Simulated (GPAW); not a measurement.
# Si K ELNES/XANES of diamond-type (Si)₁₋ₓ(Ge)ₓ at x = 0.875 from DFT, part 3 of 3

Aim: the Si K edge in diamond-type (Si)₁₋ₓ(Ge)ₓ at x = 0.875, one member of a composition series.

GPAW 26.7.0; X-ray absorption from dipole matrix elements to empty bands, plane-wave PAW PBE.

So far. Step 5 (Spectrum with XCH, Si atom 5): Main maxima below 24 eV (height): 0.7 eV (1.53), 3.2 eV (2.14), 6.2 eV (1.36), 8.8 eV (1.16) and 17.4 eV (0.82). A K edge sees empty p states on the absorber. Step 5 (Spectrum with XCH, Si atom 5): The total-energy difference is 1851.74 eV. One term is added: -14.97 eV, since the hole is spin-paired here and a spin-polarised one costs that much less in the free atom (computed apart). The photon energy is then 1836.77 eV. The tabulated edge of the element is 1839 eV.

### Step 7. Spectrum with XCH, Ge atom 1

The holes are 8.0 Å apart. The excited electron is kept in the cell, where it fills the lowest empty states and screens the hole. After the field has converged, empty bands are computed with the density fixed and the dipole matrix elements are summed.

The absorber has 2 Ge at 2.44 Å and 2 Ge at 2.45 Å (tetrahedral).

Input file xas.py:

```python
import numpy as np
from ase import Atoms
from ase.parallel import parprint, paropen
from gpaw import GPAW, PW, FermiDirac, Mixer, MixerDif, setup_paths
from gpaw.test import gen
setup_paths.insert(0, '.')
gen('Ge', name='fch1s', xcname='PBE', corehole=(1, 0, 1), write_xml=True)
from gpaw.mpi import world
world.barrier()

atoms = Atoms('Ge4SiGe8SiGe2',
    cell=[[0, 5.629625, 5.629625],
     [5.629625, 0, 5.629625],
     [5.629625, 5.629625, 0]],
    scaled_positions=[[0.9994759, 0.0007193, 0.9998553],
     [0.1226629, 0.1305673, 0.1234632],
     [0.0004462, 0.0007609, 0.5000313],
     [0.1258079, 0.1259631, 0.6246404],
     [0.9977933, 0.5023652, 0.0018773],
     [0.1263391, 0.6240966, 0.123526],
     [0.9994908, 0.5010587, 0.5001343],
     [0.1228807, 0.6242034, 0.6300863],
     [0.5009025, 0.9944032, 0.0019614],
     [0.6245793, 0.1238354, 0.1254719],
     [0.5010378, 0.0017488, 0.5005546],
     [0.6254803, 0.1275788, 0.6253969],
     [0.5046768, 0.5003528, 0.0001825],
     [0.6330843, 0.6227098, 0.1212784],
     [0.5011118, 0.5040938, 0.4929771],
     [0.6245064, 0.6266373, 0.6236335]],
    pbc=True)
atoms.calc = calc = GPAW(legacy_gpaw=True, mode=PW(400, force_complex_dtype=True), xc='PBE', setups={0: 'fch1s'},
    kpts={'size': (3, 3, 3), 'gamma': True}, occupations=FermiDirac(0.1),
    charge=-1, mixer=Mixer(0.1, 5, 50), maxiter=150,
    convergence={'density': 0.0001, 'eigenstates': 1e-6}, txt='scf.txt')
energy = atoms.get_potential_energy() + calc.get_reference_energy()
ef = calc.get_fermi_level()
out = dict(energy=energy, fermi=ef, forces=atoms.get_forces().tolist())
parprint(f'all-electron energy {energy:.4f} eV, Fermi level {ef:.4f} eV')
ev = np.array([[calc.get_eigenvalues(k, s) for k in range(len(calc.get_ibz_k_points()))] for s in range(calc.get_number_of_spins())])
out['homo'], out['lumo'], out['counts'] = ev[ev < ef].max(), ev[ev > ef].min(), sorted(set((ev < ef).sum((0, 2)).tolist()))
out['filled'] = (ev[:, 0] < ef).sum(1).tolist()

from ase.units import Ha
from gpaw.xas import dipole_matrix_elements
nb = int(calc.get_number_of_electrons() / 2) + 183
top, nb = nb, nb + 8 + nb // 12
nscf = calc.fixed_density(kpts={'size': (4, 4, 4), 'gamma': True}, nbands=nb,
    convergence={'bands': top, 'eigenstates': 5e-3}, maxiter=60, txt='nscf.txt')
cell = atoms.cell.array
ops = [cell.T @ U.T @ np.linalg.inv(cell.T) for U in nscf.wfs.kd.symmetry.op_scc]
E = np.arange(-6, 30, 0.1)
fwhm = np.interp(E, [4, 25], [1.96, 3.5])
Y, X, zero, highest = 0, 0, 1e9, 1e9
for spin in range(nscf.get_number_of_spins()):
    wfs = nscf.wfs
    mine = wfs.bd.get_slice()  # this rank's bands
    A = dipole_matrix_elements(wfs.setups[0])
    eps = np.zeros((wfs.kd.nibzkpts, nb))
    d = np.zeros((3, A.shape[1], wfs.kd.nibzkpts, nb), complex)
    for kpt in wfs.kpt_u:
        if kpt.s == spin and 0 in kpt.P_ani:
            eps[kpt.k, mine] = kpt.eps_n * Ha
            d[:, :, kpt.k, mine] = (kpt.weight * wfs.nspins / 2) ** 0.5 * np.inner(A, kpt.P_ani[0])
    world.sum(eps)
    world.sum(d)
    T = np.einsum('amkn,bmkn->abkn', d, d.conj()).real
    T = sum(np.einsum('ai,ijkn,bj->abkn', R, T, R) for R in ops) / len(ops)
    empty = eps > ef
    zero, highest = min(zero, eps[empty].min()), min(highest, eps[:, top - 1].min())
    lines = [(eps, T, empty)] if spin == 0 else lines + [(eps, T, empty)]
for eps, T, empty in lines:
    f = np.einsum('aakn->akn', T).reshape(3, -1)
    x = eps.ravel() - zero
    w = np.interp(x, E, fwhm) / 2.35482
    g = np.exp(-0.5 * ((E[:, None] - x) / w) ** 2) / (w * (2 * np.pi) ** 0.5)
    Y = Y + (f * empty.ravel()) @ g.T
    X = X + (f * ~empty.ravel()) @ g.T
out.update(E=E.round(2).tolist(), xas=Y.tolist(), xes=X.tolist(), zero=zero, valid=highest - zero, nk=len(eps), nb=nb)
for i in range(0, len(E), 10):
    parprint(f'{E[i]:7.2f}', *(f'{v:10.3e}' for v in Y[:, i]))
import json
with paropen('out.json', 'w') as f:
    json.dump(out, f)
```

Run with:

```sh
$ OMP_NUM_THREADS=1 mpirun -n 4 gpaw python xas.py
```

Numbers of over 12 decimals in the logs are rounded to 6 here.

What it wrote:

```text
Input parameters:
  charge: -1
  convergence: {density: 0.0001,
                eigenstates: 1e-06}
  kpts: {gamma: True,
         size: (3, 3, 3)}
  maxiter: 150
  mixer: {backend: pulay,
          beta: 0.1,
          method: separate,
          nmaxold: 5,
          weight: 50}
  mode: {ecut: 400.0,
         force_complex_dtype: True,
         name: pw}
  occupations: {fixmagmom: False,
[...]
*p    :     0.508041
*d    :     0.000000
--------------------------------

Diagonalizing with gridspacing h=0.050

state   all-electron     PAW
-------------------------------
4s:      -0.845500    -0.845875
4p:      -0.491959    -0.492291
*d:                   -0.121656
*f:                   -0.021492
-------------------------------
all-electron energy -804074.9596 eV, Fermi level 6.3359 eV
[...]
28.00  1.079e-07  1.071e-07  1.078e-07
  29.00  9.135e-08  9.044e-08  9.114e-08
[key lines of the parts left out:]
Converged after 15 iterations.
Dipole moment: (-25.821015, -26.360530, -24.487286) |e|*Ang
Free energy:    -82.394469
Fermi level: 6.33592
```

Wall time 6.5 min (4 MPI ranks of Arm Neoverse V2, shared host); peak memory 0.7 GiB; 26 min of CPU time.

The Ge K spectrum, Ge atom 1, excited-electron core hole (neutral cell) (energy from the lowest empty level; intensity scaled to a mean of 1 over the first 20 eV):

| E (eV) | isotropic | ε ∥ x | ε ∥ y |
| --- | --- | --- | --- |
| -2.0 | 0.01 | 0.01 | 0.01 |
| -1.0 | 0.14 | 0.13 | 0.14 |
| 0.0 | 0.64 | 0.63 | 0.65 |
| 1.0 | 1.15 | 1.15 | 1.16 |
| 2.0 | 1.35 | 1.36 | 1.32 |
| 3.0 | 1.58 | 1.60 | 1.54 |
| 4.0 | 1.49 | 1.49 | 1.48 |
| 5.0 | 1.15 | 1.14 | 1.16 |
| 6.0 | 1.08 | 1.07 | 1.09 |
| 7.0 | 1.04 | 1.03 | 1.06 |
| 8.0 | 0.99 | 0.98 | 1.00 |
| 9.0 | 1.05 | 1.05 | 1.05 |
| 10.0 | 1.11 | 1.11 | 1.11 |
| 11.0 | 1.10 | 1.10 | 1.09 |
| 12.0 | 0.99 | 0.99 | 0.97 |
| 13.0 | 0.83 | 0.84 | 0.81 |
| 14.0 | 0.70 | 0.70 | 0.68 |
| 15.0 | 0.64 | 0.64 | 0.62 |
| 16.0 | 0.67 | 0.68 | 0.65 |
| 17.0 | 0.75 | 0.76 | 0.74 |
| 18.0 | 0.79 | 0.78 | 0.80 |
| 19.0 | 0.76 | 0.75 | 0.78 |
| 20.0 | 0.75 | 0.74 | 0.76 |
| 21.0 | 0.78 | 0.78 | 0.79 |
| 22.0 | 0.79 | 0.78 | 0.81 |
| 23.0 | 0.79 | 0.78 | 0.81 |
| 24.0 | 0.83 | 0.83 | 0.84 |
| 25.0 | 0.92 | 0.92 | 0.92 |
| 26.0 | 0.98 | 0.98 | 0.97 |

Main maxima below 25 eV (height): 3.4 eV (1.61), 10.4 eV (1.12) and 17.8 eV (0.79). 

The energy difference (zero at 11138 eV) isn't read as a photon energy: for so heavy an absorber the terms left out (the hole's spin, the functional's error) amount to tens of eV or more.

### Step 8. Summary of results

| Property | Result |
| --- | --- |
| absorber and edge | Si K, atom 5 of the ground-state input (counted from 1) |
| surroundings | 1 Si at 2.37 Å and 3 Ge at 2.42 Å (tetrahedral) |
| highest intensity below 16 eV | 3.2 eV above the zero, height 2.14 |
| photon energy of the zero, with the added terms | 1836.8 eV (raw 1851.7 eV; uncertain by a few eV) |

The Si K edge of atom 5, with 1 Si at 2.37 Å and 3 Ge at 2.42 Å (tetrahedral), has its highest intensity of the first 16 eV at 3.2 eV above the zero, near 1840 eV in photon energy (uncertain by a few eV), 2.1 times the mean level of the first 20 eV (Gaussian full width 0.9 eV up to 4 eV, rising linearly to 3.5 eV at 25 eV). The cell shows no gap over 0.35 eV; the host's own band filling, the defect's levels or the functional may be the cause. The mesh is coarse (0.24 Å⁻¹ between points), so small maxima may be mesh ripples.

[Banner, clock and machine lines of the logs are left out without a mark of their own.]

[Logs are printed without paths, hosts, clocks, repeated set-up lines and the standing remarks that a program may print on its own settings, such as how far it seeks lower states.]

[Hosts, paths, dates, database ids (printed as entryN), source tags and the programs' standing remarks are cut or masked in the printed files.]

[Lists of maxima count a maximum above −3 eV only where it reaches 4 % of the highest in the window and stands out from its surroundings by 2 % of it (1.5 % where it reaches 55 %); shoulders and weaker maxima are passed over, and of the rest the first, up to two pre-edge ones and the few strongest are named.]
